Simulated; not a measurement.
# How many bands does the GW gap of LiNbO3 (R3c) need?

How do accuracy and time trade against each other in G0W0 on LiNbO3 (R3c)?

Main program and level: unnamed code; G0W0 on PBE, plane waves, PAW.

### 1. The structure

The structure is trigonal, space group R3c (No. 161). The conventional cell has a = 5.152 Å, b = 5.152 Å, c = 13.869 Å, α = 90.00°, β = 90.00°, γ = 120.00°. Nearest to Li lie 6 O at 2.07 to 2.24 Å. Nb has 6 O at 1.88 to 2.13 Å nearest. Nearest to O lie 2 Nb at 1.88 to 2.13 Å and 2 Li at 2.07 to 2.24 Å. Farther neighbours and most contacts between anions are not listed.

The cell and positions come from the Crystallography Open Database and are kept as given unless a step says otherwise.

### 2. 278 empty bands, screening to 110 eV

Now the one-shot GW correction: screening in the RPA, then the self-energy of the levels asked for. This step takes hard PAW files.

Input file input.yaml:

```yaml
crystal:
  lattice:
    - [2.5758, 1.4871388234, 4.623]
    - [-2.5758, 1.4871388234, 4.623]
    - [0.0, -2.9742776468, 4.623]
  atoms:
    - { symbol: Li, position: [0.2815, 0.2815, 0.2815] }
    - { symbol: Li, position: [0.7815, 0.7815, 0.7815] }
    - { symbol: Nb, position: [5.5e-05, 5.5e-05, 5.5e-05] }
    - { symbol: Nb, position: [0.500055, 0.500055, 0.500055] }
    - { symbol: O, position: [0.11231, 0.35836, 0.71959] }
    - { symbol: O, position: [0.71959, 0.11231, 0.35836] }
    - { symbol: O, position: [0.35836, 0.71959, 0.11231] }
    - { symbol: O, position: [0.21959, 0.85836, 0.61231] }
    - { symbol: O, position: [0.85836, 0.61231, 0.21959] }
    - { symbol: O, position: [0.61231, 0.21959, 0.85836] }
kpoints:
  mp_grid: { grid: [4, 4, 4] }
hamiltonian:
  xc: pbe
  pseudopotentials: { kind: paw, source: dft }
scf:
  occupations: { method: fixed }
gw:
  n_empty_bands: 278
  ecut_chi: 110.0
  qp_bands: [v3, c3]
  qp_kpoints: band_edges
  screening: { model: contour_deformation }
```

On the command line:

```
$ dft run input.yaml --threads 4 --pin off --max-ram 138240MiB --backend cuda --events-out ev --progress --plain --runs-dir out --devices 1 --max-vram 26GiB
```

Numbers of over 12 decimals in the logs are rounded to 6 here.

Log:

```text
GPUs: using 1 of 1 available (devices: 1).
Engine: dft, x86_64-unknown-linux-gnu
Pseudopotentials: kind: paw
Pseudopotential: Li, paw, valence charge 3, recommended cutoff 780 eV (normal), Li.paw
Pseudopotential: Nb, paw, valence charge 13, recommended cutoff 708 eV (normal), Nb.paw
Pseudopotential: O, paw, valence charge 6, recommended cutoff 930 eV (normal), O.paw
Functional definition: PBE
  parameter kappa = 0.804
  parameter beta = 0.066725
  exchange = pbe_x(kappa = kappa, mu = beta*pi^2/3)
  correlation = pbe_c(beta = beta)
device memory: the entry about to start is reckoned to put 5.8 GiB on a device that reports 51.9 GiB free (of which the cap on the GPU budget leaves the run 26.0 GiB)
GPU FFT provider: cuFFT
GPU libraries: cuBLAS 13.8.2, cuFFT 12.4.0, cuSOLVER 12.3.4
Crystal: 10 atoms, lattice volume = 106.252 Å³
Basis set: ecut = 930 eV, 6833 PW (Γ)
Bands: 44, of which v1, the nominal top of the filled ones, is band 34 counted from 1 (33 counted from 0)
Symmetry: 6 space group operations
Space group: R3c (ITA 161), of the structure as read, at distance tolerance 4.7e-5 Å
k-points: 13 of 64 (time reversal used)
Non-local potential: Li, projectors of the file, l = 0: 2, l = 1: 1, l = 2: 2
Non-local potential: Nb, projectors of the file, l = 0: 3, l = 1: 3, l = 2: 3, l = 3: 2
Non-local potential: O, projectors of the file, l = 0: 2, l = 1: 2, l = 2: 1
PAW form: soft (Blöchl's): semilocal exchange-correlation on the pseudo side does not see the compensation charge
PAW one-centre angular grid: Li, 110 points (default); XC on 64 Gauss nodes
PAW one-centre angular grid: Nb, 590 points (default); XC on 64 Gauss nodes
PAW one-centre angular grid: O, 110 points (default); XC on 64 Gauss nodes
Initial density: superposition of atomic densities (chi_scale 0.1, normalization cell, long waves kept (reshape's long-wave potential 0.00 eV rms))
Initial wavefunctions: pseudopotential atomic-orbital guess
GPU buffer pool allocated for 262144 grid points (all kernels)
GPU transforms: local potential and band sums: pruned to the plane-wave sphere, on 60×60×60
Functional: x = pbe(κ = 0.804, μ = 0.219515), c = pbe(β = 0.066725)
SCF iter   1: F=—  HF=-12950.510988 eV  |F-HF|=—  |Δ(HF+E_count)|=         —  Δρ=9.94e-2  dr2=1.03e1  ethr=3.10e-3  ⟨swp⟩=5.0  Hψ=1879  notcnv=0  defer=92
preconditioner: auto → Resta (q_TF=auto, 2.533 Å⁻¹)  ε∞=4.9  [insulator: Δε(μ)=5.021 eV  Ē_g=12.690 eV  n_scr=26 (ndim 8)  ℏωp=25.0 eV  f_vac=0.000  ε∞_Penn≈4.9]
SCF iter   2: F=—  HF=-12948.517228 eV  |F-HF|=—  |Δ(HF+E_count)|=    1.99e0  Δρ=5.03e-2  dr2=1.16e0  ethr=3.10e-3  ⟨swp⟩=3.0  Hψ=1099  notcnv=0  defer=97
SCF iter   3: F=—  HF=-12948.388960 eV  |F-HF|=—  |Δ(HF+E_count)|=   1.28e-1  Δρ=2.29e-2  dr2=3.29e-1  ethr=1.70e-3  ⟨swp⟩=2.0  Hψ=790  notcnv=0  defer=97
SCF iter   4: F=—  HF=-12948.392411 eV  |F-HF|=—  |Δ(HF+E_count)|=   3.45e-3  Δρ=7.61e-3  dr2=3.74e-2  ethr=4.84e-4  ⟨swp⟩=2.0  Hψ=549  notcnv=0  defer=104
SCF iter   5: F=—  HF=-12948.398717 eV  |F-HF|=—  |Δ(HF+E_count)|=   6.31e-3  Δρ=1.39e-3  dr2=1.86e-3  ethr=5.51e-5  ⟨swp⟩=3.0  Hψ=991  notcnv=0  defer=104
SCF iter   6: F=—  HF=-12948.399632 eV  |F-HF|=—  |Δ(HF+E_count)|=   9.14e-4  Δρ=2.46e-4  dr2=9.01e-5  ethr=2.73e-6  ⟨swp⟩=2.0  Hψ=870  notcnv=0  defer=104
SCF iter   7: F=—  HF=-12948.399689 eV  |F-HF|=—  |Δ(HF+E_count)|=   5.70e-5  Δρ=4.50e-5  dr2=2.52e-6  ethr=1.33e-7  ⟨swp⟩=2.0  Hψ=825  notcnv=0  defer=51
SCF iter   8: F=—  HF=-12948.399692 eV  |F-HF|=—  |Δ(HF+E_count)|=   3.14e-6  Δρ=1.17e-5  dr2=1.64e-7  ethr=3.70e-9  ⟨swp⟩=2.2  Hψ=845  notcnv=0  defer=51
SCF iter   9: F=-12948.399692 eV  HF=-12948.399692 eV  |F-HF|=4.37e-11  |Δ(HF+E_count)|=   1.67e-7  Δρ=2.51e-6  dr2=7.64e-9  ethr=1.47e-10  ⟨swp⟩=10.8  Hψ=2146  notcnv=0
SCF 1 converged in 9 iterations: F = -12948.399692 eV  dr2 = 7.64e-9
  greatest PAW one-centre occupation: 0.980 electrons in one spin orbital (limit 2), on the Nb atom at site 3 (counted from 0), in its partial waves of l = 0
device memory: the entry about to start is reckoned to put 7.2 GiB (of the 7.3 GiB reckoned in all, the device holds 0.1 GiB already) on a device that reports 51.8 GiB free (of which the cap on the GPU budget leaves the run 25.9 GiB)
NSCF: frozen V_eff on 13 k-points
the band table was solved once the SCF had ended and its energy, with any forces and stress, was formed, with the checks that follow a solve (2311 applications of the Hamiltonian). They found nothing against the state; the energy, forces and stress were not computed again (output.eigenvalues in the input reference)
device memory: the entry about to start is reckoned to put 7.9 GiB on a device that reports 51.9 GiB free (of which the cap on the GPU budget leaves the run 26.0 GiB)
NSCF: frozen V_eff on 13 k-points
G₀W₀ screening: q 1/13
[... further progress lines ...]
device memory: the entry about to start is reckoned to put 1.4 GiB on a device that reports 51.5 GiB free (of which the cap on the GPU budget leaves the run 26.0 GiB)
NSCF: frozen V_eff on 1 k-points
device memory: the entry about to start is reckoned to put 1.4 GiB on a device that reports 51.5 GiB free (of which the cap on the GPU budget leaves the run 26.0 GiB)
NSCF: frozen V_eff on 1 k-points
device memory: the entry about to start is reckoned to put 1.4 GiB on a device that reports 51.5 GiB free (of which the cap on the GPU budget leaves the run 26.0 GiB)
NSCF: frozen V_eff on 1 k-points
SCF converged after 9 iterations
Free energy (F): -12948.399692 eV
Harris-Foulkes:  -12948.399692 eV  (|F-HF|=4.37e-11)
Internal energy: -12948.399692 eV  (E = F + TS)
E sigma→0 (E₀):  -12948.399692 eV
Fermi energy:    7.241577 eV
--- Per-component energies (eV) ---
  E_band       = -523.494039
  E_kinetic    = 2518.583010
  E_local      = -5627.610315  (includes V_loc(G=0)·N_el)
  E_nonlocal   = 1153.708406
  E_hartree    = 1468.218478
  E_xc         = -984.873637
  E_vxc        = -1220.053548  (∫ρ·V_xc dr)
  E_paw        = -7002.511421  (= ΣΔE_a)
  E_vpaw       = -284.558352  (= ΣTr[D̂ρ^β])
  E_aug_tail   = 0.000117  (compensation charges beyond the density's cutoff)
  E_ewald      = -4473.914330
  E_smearing   = -0.000000  (= −TS)
  E_closure    = -0.000000  (closes the sum)
  Σ components = -12948.399692   (vs F -12948.399692, Δ=0.00e0)
--- Band table (eV; the first three rows and the last of 13) ---
  k-point 0: bands = [... 30 lower, 6.5521, 6.7717, 7.2416, 7.2416, 10.8592, 10.8592, 11.3286, 12.4408, ... 6 higher]
  k-point 1: bands = [... 30 lower, 6.7759, 6.8436, 7.0413, 7.1674, 10.9072, 11.0223, 11.4637, 12.1721, ... 6 higher]
  k-point 2: bands = [... 30 lower, 6.9531, 6.9531, 7.0277, 7.0277, 11.1642, 11.1642, 11.9894, 11.9894, ... 6 higher]
  k-point 12: bands = [... 30 lower, 6.9300, 6.9300, 6.9300, 6.9300, 11.9135, 11.9135, 12.1129, 12.1129, ... 6 higher]
--- G₀W₀: contour deformation, 6 samples at zero and on the imaginary axis and 1 off it, 64 q-points, 278 empty bands' worth ---
  eigenvalues of the whole cell's RPA ε∞ on this k-mesh (on a slab, of 1 + 4πα/V) = 4.9599, 5.1739, 5.1739; static W/v taken at q = 0 is 0.195874
  bands read: the sum over 312 bands ends inside a degenerate multiplet in 1 slot, whose members it reads at an even weight; the widest, k=0: bands 312 to 313 (counted from 1) at 1/2 each
  gw.qp_kpoints: band_edges: 13 of 13 stored k-points solved, in 1 pass; an edge of the gap read off the rows below is read off those points alone
    ik  band        ε_KS         Σx   Σc(E_QP)       V_xc       Z   E_QP_lin       E_QP  E_QP is
     0    32      6.7717   -25.9634     4.8751   -20.5746  0.7342     6.2533     6.2581  root
     0    33      7.2416   -25.7823     4.6781   -20.6740  0.7342     6.8083     6.8114  root
     0    34      7.2416   -25.7823     4.6781   -20.6740  0.7342     6.8083     6.8114  root
     0    35     10.8592   -13.7701    -4.8092   -19.6625  0.7762    11.9583    11.9423  root
     0    36     10.8592   -13.7701    -4.8092   -19.6625  0.7762    11.9583    11.9423  root
     0    37     11.3286   -14.0204    -4.7983   -19.9005  0.7686    12.4281    12.4103  root
     1    32      6.8436   -25.6546     4.6850   -20.4973  0.7333     6.3672     6.3712  root
     1    33      7.0413   -25.4521     4.6905   -20.2957  0.7319     6.5716     6.5754  root
     1    34      7.1674   -25.8206     4.6928   -20.6835  0.7338     6.7197     6.7231  root
     1    35     10.9072   -13.8420    -4.8612   -19.7898  0.7755    12.0100    11.9937  root
     1    36     11.0223   -13.7828    -4.8272   -19.7026  0.7746    12.1316    12.1149  root
     1    37     11.4637   -14.0955    -4.9427   -20.1593  0.7675    12.6044    12.5847  root
     2    32      6.9531   -25.7688     4.7112   -20.5922  0.7340     6.4839     6.4877  root
     2    33      7.0277   -25.6946     4.7252   -20.5026  0.7326     6.5571     6.5609  root
     2    34      7.0277   -25.6946     4.7252   -20.5026  0.7326     6.5571     6.5609  root
     2    35     11.1642   -13.8690    -4.9191   -19.8833  0.7715    12.2771    12.2594  root
     2    36     11.1642   -13.8690    -4.9191   -19.8833  0.7715    12.2771    12.2594  root
     2    37     11.9894   -14.3823    -5.0284   -20.5685  0.7586    13.1709    13.1472  root
     3    32      6.8808   -25.6226     4.7421   -20.3993  0.7312     6.3954     6.3996  root
     3    33      6.9547   -25.6453     4.5963   -20.6048  0.7342     6.5072     6.5106  root
     3    34      7.1661   -25.7667     4.7446   -20.5712  0.7326     6.7117     6.7152  root
     3    35     10.9237   -13.9313    -4.7809   -19.7974  0.7748    12.0250    12.0088  root
     3    36     11.4062   -14.1495    -4.8649   -20.1325  0.7670    12.5437    12.5242  root
     3    37     11.5099   -14.3034    -4.8913   -20.3169  0.7657    12.6520    12.6320  root
[...]
11    36     11.2192   -14.1390    -4.8023   -20.0402  0.7702    12.3358    12.3181  root
    11    37     12.0235   -14.6231    -5.0450   -20.8464  0.7567    13.2268    13.2018  root
    12    32      6.9300   -25.5542     4.7108   -20.3732  0.7317     6.4558     6.4598  root
    12    33      6.9300   -25.5542     4.7108   -20.3732  0.7317     6.4558     6.4598  root
    12    34      6.9300   -25.5542     4.7108   -20.3732  0.7317     6.4558     6.4598  root
    12    35     11.9135   -13.8441    -5.2340   -20.1941  0.7603    13.0515    13.0295  root
    12    36     11.9135   -13.8441    -5.2340   -20.1941  0.7603    13.0515    13.0295  root
    12    37     12.1129   -14.7191    -5.1671   -21.0853  0.7542    13.3391    13.3120  root
```

Elapsed: 37 s, on 1 × NVIDIA H100 80GB HBM3 (shared by 3 runs) with 4 threads of AMD EPYC 7R13 (Zen 3), shared host; peak memory 1.9 GiB.

Numbers from this step:

```yaml
bands_summed: 312
rpa_eps_infinity_on_this_mesh_eigenvalues: 4.960, 5.174, 5.174
plane_waves_in_the_screening_matrix: 283
q_points_in_the_mesh: 64
g0w0_gap_on_the_mesh: 5.126 eV
k_of_the_valence_top: 0, 0, 0
k_of_the_conduction_bottom: 0, 0.25, -0.5
starting_gap_on_the_mesh: 3.614 eV
z_at_the_valence_top: 0.7342
z_at_the_conduction_bottom: 0.7773
least_direct_g0w0_gap_on_the_computed_points: 5.131 eV
```

The gap on the mesh goes from 3.61 eV to 5.13 eV, a correction of +1.51 eV. Between the two edge states, bare exchange in place of the xc potential would open the gap by 11.05 eV, and correlation takes back 9.54 eV.

### 3. 631 empty bands, screening to 190 eV

Another rung: the empty bands reach about as high as the screening cutoff, so the two stay in balance.

Edit input.yaml of step 2 so:

```diff
@@ -24,4 +24,4 @@
 gw:
-  n_empty_bands: 278
-  ecut_chi: 110.0
+  n_empty_bands: 631
+  ecut_chi: 190.0
   qp_bands: [v3, c3]
```

Log:

```text
GPUs: using 1 of 1 available (devices: 1).
[...]
GPU FFT provider: cuFFT
GPU libraries: cuBLAS 13.8.2, cuFFT 12.4.0, cuSOLVER 12.3.4
Crystal: 10 atoms, lattice volume = 106.252 Å³
Basis set: ecut = 930 eV, 6833 PW (Γ)
Bands: 44, of which v1, the nominal top of the filled ones, is band 34 counted from 1 (33 counted from 0)
Symmetry: 6 space group operations
[...]
k-points: 13 of 64 (time reversal used)
[...]
GPU buffer pool allocated for 262144 grid points (all kernels)
[...]
SCF iter   1: F=—  HF=-12950.510988 eV  |F-HF|=—  |Δ(HF+E_count)|=         —  Δρ=9.94e-2  dr2=1.03e1  ethr=3.10e-3  ⟨swp⟩=5.0  Hψ=1879  notcnv=0  defer=92
[...]
SCF iter   9: F=-12948.399692 eV  HF=-12948.399692 eV  |F-HF|=4.37e-11  |Δ(HF+E_count)|=   1.67e-7  Δρ=2.51e-6  dr2=7.64e-9  ethr=1.47e-10  ⟨swp⟩=10.8  Hψ=2146  notcnv=0
SCF 1 converged in 9 iterations: F = -12948.399692 eV  dr2 = 7.64e-9
[...]
NSCF: frozen V_eff on 13 k-points
[...]
G₀W₀ screening: q 1/13
[... further progress lines ...]
[...]
SCF converged after 9 iterations
Free energy (F): -12948.399692 eV
[...]
Internal energy: -12948.399692 eV  (E = F + TS)
E sigma→0 (E₀):  -12948.399692 eV
Fermi energy:    7.241577 eV
[...]
--- Band table (eV; the first three rows and the last of 13) ---
  k-point 0: bands = [... 30 lower, 6.5521, 6.7717, 7.2416, 7.2416, 10.8592, 10.8592, 11.3286, 12.4408, ... 6 higher]
  k-point 1: bands = [... 30 lower, 6.7759, 6.8436, 7.0413, 7.1674, 10.9072, 11.0223, 11.4637, 12.1721, ... 6 higher]
  k-point 2: bands = [... 30 lower, 6.9531, 6.9531, 7.0277, 7.0277, 11.1642, 11.1642, 11.9894, 11.9894, ... 6 higher]
  k-point 12: bands = [... 30 lower, 6.9300, 6.9300, 6.9300, 6.9300, 11.9135, 11.9135, 12.1129, 12.1129, ... 6 higher]
[...]
0    32      6.7717   -25.9634     4.5982   -20.5746  0.7298     5.9692     5.9812  root
     0    33      7.2416   -25.7823     4.3931   -20.6740  0.7291     6.5173     6.5264  root
     0    34      7.2416   -25.7823     4.3931   -20.6740  0.7291     6.5173     6.5264  root
     0    35     10.8592   -13.7701    -5.0486   -19.6625  0.7732    11.7124    11.7030  root
     0    36     10.8592   -13.7701    -5.0486   -19.6625  0.7732    11.7124    11.7030  root
     0    37     11.3286   -14.0204    -5.0437   -19.9005  0.7655    12.1753    12.1650  root
     1    32      6.8436   -25.6546     4.4097   -20.4973  0.7286     6.0854     6.0960  root
     1    33      7.0413   -25.4521     4.4182   -20.2957  0.7269     6.2930     6.3032  root
[...]
12    34      6.9300   -25.5542     4.4378   -20.3732  0.7267     6.1763     6.1868  root
    12    35     11.9135   -13.8441    -5.4775   -20.1941  0.7570    12.7991    12.7860  root
    12    36     11.9135   -13.8441    -5.4775   -20.1941  0.7570    12.7991    12.7860  root
    12    37     12.1129   -14.7191    -5.4331   -21.0853  0.7505    13.0619    13.0460  root
```

It took 62 s on 1 × NVIDIA H100 80GB HBM3 (shared by 3 runs) with 4 threads; peak memory 3.1 GiB; 2 min of CPU time.

This step gave:

* bands summed: 665
* RPA ε∞ on this mesh (eigenvalues): 4.939, 5.149, 5.149
* plane waves in the screening matrix: 635
* q-points in the mesh: 64
* G0W0 gap on the mesh: 5.175 eV
* k of the valence top: 0, 0, 0
* k of the conduction bottom: 0, 0.25, -0.5
* starting gap on the mesh: 3.614 eV
* Z at the valence top: 0.7291
* Z at the conduction bottom: 0.7744
* least direct G0W0 gap on the computed points: 5.177 eV

Against the run with 4×4×4 mesh, 278 empty bands, screening to 110 eV, hard PAW files, the gap moves by +0.05 eV.

### 4. 1070 empty bands, screening to 270 eV

Edit input.yaml of step 3 so:

```diff
@@ -24,4 +24,4 @@
 gw:
-  n_empty_bands: 631
-  ecut_chi: 190.0
+  n_empty_bands: 1070
+  ecut_chi: 270.0
   qp_bands: [v3, c3]
```

Log:

```text
GPUs: using 1 of 1 available (devices: 1).
[...]
GPU FFT provider: cuFFT
GPU libraries: cuBLAS 13.8.2, cuFFT 12.4.0, cuSOLVER 12.3.4
Crystal: 10 atoms, lattice volume = 106.252 Å³
Basis set: ecut = 930 eV, 6833 PW (Γ)
Bands: 44, of which v1, the nominal top of the filled ones, is band 34 counted from 1 (33 counted from 0)
Symmetry: 6 space group operations
[...]
k-points: 13 of 64 (time reversal used)
[...]
1    33      7.0413   -25.4521     4.2611   -20.2957  0.7245     6.1307     6.1461  root
[...]
12    34      6.9300   -25.5542     4.2803   -20.3732  0.7244     6.0135     6.0294  root
    12    35     11.9135   -13.8441    -5.6096   -20.1941  0.7558    12.6631    12.6539  root
    12    36     11.9135   -13.8441    -5.6096   -20.1941  0.7558    12.6631    12.6539  root
    12    37     12.1129   -14.7191    -5.5759   -21.0853  0.7492    12.9143    12.9032  root
[key lines of the parts left out:]
SCF converged after 9 iterations
Free energy (F): -12948.399692 eV
Fermi energy:    7.241577 eV
```

It took 1.9 min on 1 × NVIDIA H100 80GB HBM3 (shared by 3 runs) with 4 threads; peak memory 5.3 GiB.

This step gave:

```
bands summed                                 : 1104
RPA ε∞ on this mesh (eigenvalues)            : 4.933, 5.141, 5.141
plane waves in the screening matrix          : 1045
G0W0 gap on the mesh                         : 5.215 eV
k of the valence top                         : 0, 0, 0
k of the conduction bottom                   : 0, 0.25, -0.5
starting gap on the mesh                     : 3.614 eV
least direct G0W0 gap on the computed points : 5.216 eV
```

Against the run with 4×4×4 mesh, 631 empty bands, screening to 190 eV, hard PAW files, the gap moves by +0.04 eV.

(Continued in part 2 of 2.)

[Paths, hosts, dates, memory and timing lines, banners, echoed tables and standing remarks are left out of the program output.]

[Logs are printed without paths, hosts, clocks, repeated set-up lines and the standing remarks that a program may print on its own settings, such as how far it seeks lower states.]

[Runs of the session that timed out or met a known fault of the program may be left out.]

[Cells called generated may have been cut or substituted from an entry of the Crystallography Open Database or the Materials Project.]

[Hosts, paths, dates, database ids (printed as entryN), source tags and the programs' standing remarks are cut or masked in the printed files.]
